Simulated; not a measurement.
# Simulated STM of 2H-CrSTe, 2 layers, 2H stacking

What would an STM show on 2H-CrSTe, 2 layers, 2H stacking at several biases?

Calculated with an electronic-structure code; plane-wave DFT, r2SCAN-D4, built-in PAW, in the first sound run; inputs show where later runs differ.

## 1. The structure

The cell holds 6 atoms: 2 Te, 2 Cr and 2 S. Its edges and angles: a = 3.365 Å, b = 3.365 Å, c = 49.597 Å, α = 90.0°, β = 90.0°, γ = 120.0°. Vacuum lies along c.

## 2. Relaxing the slab

The starting cell is a guess, so the in-plane lattice and the atoms are relaxed first, with the slab cut off from its images along the normal.

The input, input.yaml:

```yaml
crystal:
  lattice:
    - [3.365, 0.0, 0.0]
    - [-1.6825, 2.9141754837, 0.0]
    - [0.0, 0.0, 49.597222188]
  atoms:
    - { symbol: Te, position: [0.3333333333, 0.6666666667, 0.406272753] }
    - { symbol: Cr, position: [0.0, 0.0, 0.4426400387] }
    - { symbol: S, position: [0.3333333333, 0.6666666667, 0.4682441893] }
    - { symbol: Te, position: [0.0, 0.0, 0.5317558107] }
    - { symbol: Cr, position: [0.3333333333, 0.6666666667, 0.5681230964] }
    - { symbol: S, position: [0.0, 0.0, 0.593727247] }
  periodic: [true, true, false]
kpoints:
  mp_grid: { grid: [9, 9, 1] }
hamiltonian:
  xc: r2scan
  dispersion: d4
scf:
  occupations: { method: fermi_dirac, width: 0.05 }
  convergence: { dr2_threshold: 1.0e-09 }
relax:
  f_tol: 0.015
  max_steps: 90
  cell: {}
output:
  write_potential: true
  write_density: true
  volumetric_format: npy
```

Started as:

```
$ dft run input.yaml --threads 4 --pin off --max-ram 6144MiB --backend cpu --events-out ev --progress --plain --runs-dir out
```

Numbers of over 12 decimals in the logs are rounded to 6 here.

Log:

```text
Warning: relax.cell: scf.convergence.dr2_threshold = 1e-9 eV is looser than the 1.61124527082e-10 eV advised for a relaxation that steers and ends on the stress (1e-10 eV for each atom of the cell: 6, times the square of relax.cell.stress_2d_tol = 0.05 N/m over 19.3 Å (the atoms' height at the walk's start and 5 Å past either face), 2.591e-2 GPa, over a crystal's default 0.05). What an SCF threshold leaves in a stress goes as its square root, and in the free energy as the threshold itself, and one threshold admits the most on a small cell: [figures from the program's tests cut] Set scf.convergence.dr2_threshold to 1.61124527082e-10 eV or tighter. [rest of the remark cut]
Engine: dft, x86_64-unknown-linux-gnu
Pseudopotentials: kind: paw
Pseudopotential: Te, paw, valence charge 16, recommended cutoff 500 eV (meta_gga), Te.paw
Pseudopotential: Cr, paw, valence charge 14, recommended cutoff 500 eV (meta_gga), Cr.paw
Pseudopotential: S, paw, valence charge 6, recommended cutoff 500 eV (meta_gga), S.paw
Functional definition: r2SCAN
  parameter k0 = 0.174
  parameter k1 = 0.065
  parameter a1 = 4.9479
  exchange = r2scan_x(k0 = k0, k1 = k1, a1 = a1)
  correlation = r2scan_c
Crystal: 6 atoms, lattice volume = 486.360 Å³
Basis set: ecut = 500 eV, 12301 PW (Γ), exchange–correlation on 100×100×1500 points (64 copies of the dense FFT grid, shifted against one another)
Bands: 44, of which v1, the nominal top of the filled ones, is band 36 counted from 1 (35 counted from 0)
Symmetry: 6 space group operations
Space group: P3m1 (ITA 156), of the structure as read, at distance tolerance 7.9e-5 Å
k-points: 12 of 81 (time reversal used)
Non-local potential: Te, projectors of the file, l = 0: 2, l = 1: 2, l = 2: 2, l = 3: 2
Non-local potential: Cr, projectors of the file, l = 0: 3, l = 1: 2, l = 2: 3, l = 3: 1
Non-local potential: S, projectors of the file, l = 0: 2, l = 1: 2, l = 2: 2
PAW form: soft (Blöchl's): semilocal exchange-correlation on the pseudo side does not see the compensation charge
PAW frozen core: Te, regenerated for the run's functional (the file was generated under x = pbe(κ = 0.804, μ = 0.219515), c = pbe(β = 0.066725))
PAW frozen core: Cr, regenerated for the run's functional (the file was generated under x = pbe(κ = 0.804, μ = 0.219515), c = pbe(β = 0.066725))
PAW frozen core: S, regenerated for the run's functional (the file was generated under x = pbe(κ = 0.804, μ = 0.219515), c = pbe(β = 0.066725))
PAW one-centre angular grid: Te, 590 points (default); XC on 160 Gauss nodes
PAW one-centre angular grid: Cr, 590 points (default); XC on 160 Gauss nodes
PAW one-centre angular grid: S, 302 points (default); XC on 160 Gauss nodes
Initial density: superposition of atomic densities (neutral atoms: chi_scale 0, normalization atom), corrected by the library's trained network
Initial wavefunctions: pseudopotential atomic-orbital guess
Functional: x = r2scan, c = r2scan; τ floored in thin density (d = 2e-4 eV/Å³)
SCF iter   1: F=—  HF=-22568.842592 eV  |F-HF|=—  |Δ(HF+E_count)|=         —  Δρ=1.01e-2  dr2=1.96e0  dr2_τ=5.31e-2  ethr=1.77e-3  ⟨swp⟩=18.1  Hψ=3630  notcnv=0
preconditioner: auto → LDOS  [metal: Δε(μ)=0.063 eV  Ē_g=6.901 eV  σ=0.050 eV  W_gap=0.30  n_scr=30 (ndim 8)  ℏωp=10.1 eV  f_vac=0.734  D(μ)=2.64/eV (n_scr^D=14)  β→1.0]
SCF iter   2: F=—  HF=-22569.297218 eV  |F-HF|=—  |Δ(HF+E_count)|=   4.55e-1  Δρ=2.75e-2  dr2=7.02e0  dr2_τ=1.16e-1  ethr=1.77e-3  ⟨swp⟩=4.8  Hψ=1383  notcnv=0  defer=6  recentre
SCF iter   3: F=—  HF=-22568.857119 eV  |F-HF|=—  |Δ(HF+E_count)|=   4.40e-1  Δρ=5.81e-3  dr2=6.33e-1  dr2_τ=3.97e-3  ethr=1.77e-3  ⟨swp⟩=4.3  Hψ=982  notcnv=0  defer=6
SCF iter   4: F=—  HF=-22568.844917 eV  |F-HF|=—  |Δ(HF+E_count)|=   1.22e-2  Δρ=1.08e-3  dr2=1.80e-2  dr2_τ=2.90e-4  ethr=8.79e-4  ⟨swp⟩=2.2  Hψ=820  notcnv=0  defer=7
SCF iter   5: F=—  HF=-22568.844355 eV  |F-HF|=—  |Δ(HF+E_count)|=   5.61e-4  Δρ=5.20e-4  dr2=4.21e-3  dr2_τ=4.16e-5  ethr=2.51e-5  ⟨swp⟩=2.2  Hψ=782  notcnv=0  defer=7
SCF iter   6: F=—  HF=-22568.844717 eV  |F-HF|=—  |Δ(HF+E_count)|=   3.62e-4  Δρ=4.29e-4  dr2=3.26e-3  dr2_τ=2.65e-5  ethr=5.85e-6  ⟨swp⟩=2.2  Hψ=732  notcnv=0  defer=7
SCF iter   7: F=—  HF=-22568.844766 eV  |F-HF|=—  |Δ(HF+E_count)|=   4.88e-5  Δρ=8.84e-5  dr2=5.06e-5  dr2_τ=1.74e-6  ethr=4.53e-6  ⟨swp⟩=1.4  Hψ=600  notcnv=0  defer=7
SCF iter   8: F=—  HF=-22568.844794 eV  |F-HF|=—  |Δ(HF+E_count)|=   2.79e-5  Δρ=3.05e-5  dr2=2.12e-5  dr2_τ=2.61e-7  ethr=7.02e-8  ⟨swp⟩=3.1  Hψ=1058  notcnv=0  defer=7
SCF iter   9: F=—  HF=-22568.844800 eV  |F-HF|=—  |Δ(HF+E_count)|=   6.37e-6  Δρ=1.93e-5  dr2=6.83e-6  dr2_τ=7.08e-8  ethr=2.94e-8  ⟨swp⟩=2.1  Hψ=779  notcnv=0  defer=7
SCF iter  10: F=—  HF=-22568.844791 eV  |F-HF|=—  |Δ(HF+E_count)|=   9.50e-6  Δρ=4.36e-6  dr2=1.80e-7  dr2_τ=7.01e-9  ethr=9.49e-9  ⟨swp⟩=1.9  Hψ=684  notcnv=0  defer=7
SCF iter  11: F=—  HF=-22568.844780 eV  |F-HF|=—  |Δ(HF+E_count)|=   1.06e-5  Δρ=1.51e-6  dr2=3.06e-8  dr2_τ=8.35e-10  ethr=2.50e-10  ⟨swp⟩=3.1  Hψ=1026  notcnv=0  defer=7
SCF iter  12: F=—  HF=-22568.844780 eV  |F-HF|=—  |Δ(HF+E_count)|=   1.07e-7  Δρ=4.34e-7  dr2=1.63e-9  dr2_τ=5.10e-11  ethr=4.25e-11  ⟨swp⟩=2.8  Hψ=929  notcnv=0  defer=7
SCF iter  13: F=-22568.844780 eV  HF=-22568.844780 eV  |F-HF|=1.38e-9  |Δ(HF+E_count)|=   2.62e-9  Δρ=1.51e-7  dr2=3.20e-10  dr2_τ=6.58e-12  ethr=1.39e-12  ⟨swp⟩=12.8  Hψ=4208  notcnv=0
SCF 1 converged in 13 iterations: F = -22568.844780 eV  dr2 = 3.20e-10
  greatest PAW one-centre occupation: 1.000 electrons in one spin orbital (limit 2), on the Cr atom at site 4 (counted from 0), in its partial waves of l = 0
relax step   1: F+E_penalty+E_count = -22568.84478026 eV  Δ(F+E_penalty+E_count) = +0.000e0 eV  max|allowed force component| = 3.753e-1 eV/Å  Δτ_max = 0.0000 Å  P = -6.164 N/m  Ω = 486.360 Å³  fix = [c, alpha, beta]  reactions: c -0.000 N/m  (13 SCF iters, accepted)
Crystal: 6 atoms, lattice volume = 455.138 Å³
Basis set: ecut = 500 eV, 11395 PW (Γ), exchange–correlation on 100×100×1500 points (64 copies of the dense FFT grid, shifted against one another)
Initial density: handed on by an earlier stage of this run
Initial wavefunctions: those handed on with the density
iter 1 solved again at ethr=1.03e-3 eV; its pass at ethr=3.10e-3 eV (dr2=7.43e-1 eV) is discarded
SCF iter   1: F=—  HF=-22568.384841 eV  |F-HF|=—  |Δ(HF+E_count)|=         —  Δρ=8.50e-3  dr2=7.38e-1  dr2_τ=1.25e0  ethr=1.03e-3  ⟨swp⟩=1.9  Hψ=3726  notcnv=0
[...]
relax step   4: F+E_penalty+E_count = -22568.97889681 eV  Δ(F+E_penalty+E_count) = -3.610e-3 eV  max|allowed force component| = 4.942e-2 eV/Å  Δτ_max = 0.0696 Å  P = -0.249 N/m  Ω = 458.433 Å³  energy of the carried Pulay correction = +1.884e-3 eV  fix = [c, alpha, beta]  reactions: c -0.000 N/m  (15 SCF iters, accepted)
[...]
relax step   5: F+E_penalty+E_count = -22568.97912494 eV  Δ(F+E_penalty+E_count) = -2.281e-4 eV  max|allowed force component| = 2.984e-2 eV/Å  Δτ_max = 0.0077 Å  P = +0.031 N/m  Ω = 457.600 Å³  energy of the carried Pulay correction = +1.942e-3 eV  fix = [c, alpha, beta]  reactions: c +0.000 N/m  (13 SCF iters, accepted)
[...]
relax step   6: F+E_penalty+E_count = -22568.97915237 eV  Δ(F+E_penalty+E_count) = -2.743e-5 eV  max|allowed force component| = 2.115e-3 eV/Å  Δτ_max = 0.0028 Å  P = +0.003 N/m  Ω = 457.741 Å³  energy of the carried Pulay correction = +1.933e-3 eV  fix = [c, alpha, beta]  reactions: c +0.000 N/m  (11 SCF iters, accepted)
Basis set: ecut = 500 eV, 11467 PW (Γ), exchange–correlation on 96×96×1500 points (64 copies of the dense FFT grid, shifted against one another)
Initial wavefunctions: pseudopotential atomic-orbital guess (no wavefunctions were taken with the density)
iter 1 solved again at ethr=2.60e-7 eV; its pass at ethr=3.10e-3 eV (dr2=1.87e-4 eV) is discarded
SCF iter   1: F=—  HF=-22568.977499 eV  |F-HF|=—  |Δ(HF+E_count)|=         —  Δρ=3.77e-5  dr2=8.69e-7  dr2_τ=1.78e-6  ethr=2.60e-7  ⟨swp⟩=6.0  Hψ=5948  notcnv=0
preconditioner: auto → LDOS  [metal: Δε(μ)=0.082 eV  Ē_g=7.006 eV  σ=0.050 eV  W_gap=0.39  n_scr=30 (ndim 8)  ℏωp=10.4 eV  f_vac=0.729  D(μ)=1.59/eV (n_scr^D=12)  β→1.0]
SCF iter   2: F=—  HF=-22568.977482 eV  |F-HF|=—  |Δ(HF+E_count)|=   1.74e-5  Δρ=4.61e-5  dr2=1.46e-5  dr2_τ=2.50e-7  ethr=1.21e-9  ⟨swp⟩=4.0  Hψ=1435  notcnv=0
SCF iter   3: F=—  HF=-22568.977485 eV  |F-HF|=—  |Δ(HF+E_count)|=   3.02e-6  Δρ=8.23e-5  dr2=6.27e-5  dr2_τ=9.62e-7  ethr=1.21e-9  ⟨swp⟩=4.0  Hψ=1200  notcnv=0  recentre
SCF iter   4: F=—  HF=-22568.977481 eV  |F-HF|=—  |Δ(HF+E_count)|=   3.92e-6  Δρ=1.63e-5  dr2=3.48e-6  dr2_τ=4.67e-8  ethr=1.21e-9  ⟨swp⟩=4.1  Hψ=1273  notcnv=0
SCF iter   5: F=—  HF=-22568.977481 eV  |F-HF|=—  |Δ(HF+E_count)|=   1.99e-7  Δρ=7.77e-6  dr2=1.49e-6  dr2_τ=9.75e-9  ethr=1.21e-9  ⟨swp⟩=3.0  Hψ=908  notcnv=0
SCF iter   6: F=—  HF=-22568.977481 eV  |F-HF|=—  |Δ(HF+E_count)|=   6.19e-8  Δρ=1.82e-6  dr2=1.43e-7  dr2_τ=1.03e-9  ethr=1.21e-9  ⟨swp⟩=2.1  Hψ=688  notcnv=0
SCF iter   7: F=—  HF=-22568.977481 eV  |F-HF|=—  |Δ(HF+E_count)|=   3.13e-8  Δρ=9.02e-7  dr2=3.41e-9  dr2_τ=1.31e-10  ethr=1.99e-10  ⟨swp⟩=2.4  Hψ=750  notcnv=0
SCF iter   8: F=—  HF=-22568.977481 eV  |F-HF|=—  |Δ(HF+E_count)|=   6.85e-9  Δρ=4.97e-7  dr2=1.69e-9  dr2_τ=4.88e-11  ethr=4.73e-12  ⟨swp⟩=3.4  Hψ=1111  notcnv=0
SCF iter   9: F=—  HF=-22568.977481 eV  |F-HF|=—  |Δ(HF+E_count)|=   4.33e-9  Δρ=3.11e-7  dr2=1.44e-9  dr2_τ=1.83e-11  ethr=1.39e-12  ⟨swp⟩=14.7  Hψ=4023  notcnv=0
SCF iter  10: F=-22568.977481 eV  HF=-22568.977481 eV  |F-HF|=1.05e-9  |Δ(HF+E_count)|=  2.00e-10  Δρ=1.25e-7  dr2=1.75e-10  dr2_τ=2.75e-12  ethr=1.39e-12  ⟨swp⟩=8.9  Hψ=3223  notcnv=0
SCF 7 converged in 10 iterations: F = -22568.977481 eV  dr2 = 1.75e-10
relax step   7: F+E_penalty+E_count = -22568.97748100 eV  Δ(F+E_penalty+E_count) = +1.671e-3 eV  max|allowed force component| = 2.255e-3 eV/Å  Δτ_max = 0.0000 Å  P = -0.012 N/m  Ω = 457.741 Å³  fix = [c, alpha, beta]  reactions: c -0.000 N/m  stress off target by 1.21e-2 N/m on what of the cell is left free  SCF on the basis re-selected at this cell (its energy is not comparable with the rows above)  (10 SCF iters)
basis re-selected at this cell: Δ(F+E_penalty+E_count) = +1.671e-3 eV, ΔP = -0.015 N/m vs the last step (what re-selecting the basis moved, of the pressure what is left beyond the Pulay correction that the steps carried, after the strain that the cell walked since its last selection, with what the two solves' SCF thresholds leave and, on support functions, any second-order correction that the steps lacked; it is no measure of the basis error at this ecutwfc). The dense FFT grid was sized anew with the basis: this SCF ran on 24×24×375 points, the steps before it on 25×25×375, so part of this shift can come from that change (see relax.cell in the input reference). [rest of the remark cut]
WARN: The output density's exchange-correlation potential varies sharply where the density is thin. Do not read a vacuum level from v_tot or v_xc, or from such a field of the output density. On a cell that repeats whose density bears no net charge and no dipole along the vacuum's axis use v_es (v_loc + v_h of the components); under efield.dipole_correction with no amplitude use v_es + v_field, which holds any externa [...]
SCF converged after 10 iterations
Free energy (F): -22568.977481 eV
Harris-Foulkes:  -22568.977481 eV  (|F-HF|=1.05e-9)
Internal energy: -22568.963914 eV  (E = F + TS)
E sigma→0 (E₀):  -22568.970697 eV
Entropy (-TS):   -0.013567 eV (-2.261 meV/atom)
Fermi energy:    -4.878063 eV
--- Per-component energies (eV) ---
  E_band       = -2156.168252
  E_kinetic    = 1266.469517
  E_local      = -434510.232768  (includes V_loc(G=0)·N_el)
  E_nonlocal   = -404.959838
  E_hartree    = 216773.909770
  E_xc         = -690.253989
  E_vxc        = -814.687875  (∫ρ·V_xc dr)
  E_paw        = -12997.696515  (= ΣΔE_a)
  E_vpaw       = -1288.522982  (= ΣTr[D̂ρ^β])
  E_aug_tail   = 0.000383  (compensation charges beyond the density's cutoff)
  E_vtau       = 47.947136  (kinetic-family band-sum trace: ∫τ·v_τ [+ j·A + Jᵃ·Aᵃ] dr)
  E_ewald      = 207994.894284
  E_disp       = -0.900280  (pairwise vdW)
  E_core_change = -0.194477  (= ΣΔE_core)
  E_smearing   = -0.013567  (= −TS)
  E_closure    = -0.000000  (closes the sum)
  Σ components = -22568.977481   (vs F -22568.977481, Δ=0.00e0)
--- Forces (eV/Å), atoms counted from 1 ---
  atom   1  Te     0.00000000     0.00000000     0.00003726
  atom   2  Cr     0.00000000    -0.00000000     0.00094363
  atom   3  S      0.00000000     0.00000000    -0.00085708
  atom   4  Te     0.00000000    -0.00000000    -0.00197045
  atom   5  Cr     0.00000000     0.00000000    -0.00040490
  atom   6  S      0.00000000    -0.00000000     0.00225611
  max |Σ_I F_I| component: 4.57e-6 eV/Å
--- 2D stress c σ (N/m, compression-positive) ---
       -0.012092       0.000000      -0.000000
       -0.000000      -0.012092      -0.000000
       -0.000000      -0.000000      -0.000000
  P = ½ c Tr σ = -0.0121 N/m
--- Band table (eV; the first three rows and the last of 12) ---
  k-point 0: bands = [... 32 lower, -5.9677, -5.9677, -5.0163, -4.8324, -2.9737, -2.9737, -2.5803, -2.5803, ... 4 higher]
  k-point 1: bands = [... 32 lower, -6.2079, -6.0708, -5.1496, -4.9139, -3.2538, -3.0412, -2.9019, -2.7478, ... 4 higher]
  k-point 2: bands = [... 32 lower, -6.5260, -6.1954, -5.6679, -5.2956, -4.2032, -3.8457, -3.5032, -3.3490, ... 4 higher]
  k-point 11: bands = [... 32 lower, -7.1538, -6.7285, -5.7127, -5.3947, -4.9331, -4.6209, -4.0103, -3.7424, ... 4 higher]
  the weakly bound empty levels are not read free of the cell's end (no_gap_told)
--- Relaxed structure (6 steps of the walk, 6 accepted, 1 SCFs on fresh bases) ---
  F+E_penalty+E_count = -22568.97748100 eV   max|allowed force component| = 2.255e-3 eV/Å   (the final SCF, on the basis selected at the relaxed cell)
  cell:  # Å, volume = 457.7412 Å³
    - [3.264495, -3.7194376113926354e-18, 0]
    - [-1.632247, 2.827135, 0]
    - [0, 0, 49.597222188]
  atoms:
    - { symbol: Te, position: [0.333333, 0.666667, 0.403775] }
    - { symbol: Cr, position: [-4.3976434766242995e-18, -2.7755575615628883e-17, 0.439953] }
    - { symbol: S, position: [0.333333, 0.666667, 0.466951] }
    - { symbol: Te, position: [2.7797308538842675e-18, -2.775557561562895e-17, 0.533455] }
    - { symbol: Cr, position: [0.333333, 0.666667, 0.569888] }
    - { symbol: S, position: [4.933452439440108e-18, -2.7755575615628944e-17, 0.596742] }
```

Run time: 1.8 min. Hardware: 4 threads of AMD EPYC 7R43, shared host; peak memory 1.9 GiB; 6.8 min of CPU time.

This run has no spin polarisation, although Cr can carry a moment.

The steps of the relaxation:

```tsv
step	energy less that of the first step (eV)	largest force component (eV/Å)	volume (Å³)
1	0.0000	0.3753	486.36
2	-0.1295	0.2386	455.14
3	-0.1305	0.0854	458.77
4	-0.1341	0.0494	458.43
5	-0.1343	0.0298	457.60
6	-0.1344	0.0021	457.74
7*	-0.1327	0.0023	457.74
```

Relaxation steps marked * repeat the geometry before them on a plane-wave basis chosen anew for their cell, so energy and pressure can jump there.

The run keeps the 6 symmetry operations that it works with, so distortions that break them were not tested.

```tsv
cell as run	before	after	change
a (Å)	3.365	3.264	-3.0 %
b (Å)	3.365	3.264	-3.0 %
```

The atoms that moved most (Å, along periodic axes as changes of fractional coordinates times the final cell, across vacuum about the mean position):

```tsv
atom	dx	dy	dz	length
S6	0.000	0.000	0.150	0.150
Cr2	0.000	0.000	-0.133	0.133
Te1	0.000	0.000	-0.124	0.124
Cr5	0.000	0.000	0.088	0.088
Te4	0.000	0.000	0.084	0.084
S3	0.000	0.000	-0.064	0.064
```

Final coordinates:

```cif
data_structure
_symmetry_space_group_name_H-M 'P 1'
_symmetry_Int_Tables_number 1
_cell_length_a 3.2645
_cell_length_b 3.2645
_cell_length_c 49.5972
_cell_angle_alpha 90.000
_cell_angle_beta 90.000
_cell_angle_gamma 120.000
_cell_volume 457.74
loop_
_atom_site_label
_atom_site_type_symbol
_atom_site_fract_x
_atom_site_fract_y
_atom_site_fract_z
_atom_site_occupancy
Te1 Te 0.33333 0.66667 0.40377 1
Cr2 Cr 0.00000 0.00000 0.43995 1
S3 S 0.33333 0.66667 0.46695 1
Te4 Te 0.00000 0.00000 0.53345 1
Cr5 Cr 0.33333 0.66667 0.56989 1
S6 S 0.00000 0.00000 0.59674 1
```

This step gave:

- energy at zero smearing: -22568.9707 eV

The lattice constant a goes from 3.365 to 3.264 Å.

(Part 1 of 3 ends here.)

[Logs are printed without paths, hosts, clocks, repeated set-up lines and the standing remarks that a program may print on its own settings, such as how far it seeks lower states.]

[Hosts, paths, dates, database ids (printed as entryN), source tags and the programs' standing remarks are cut or masked in the printed files.]
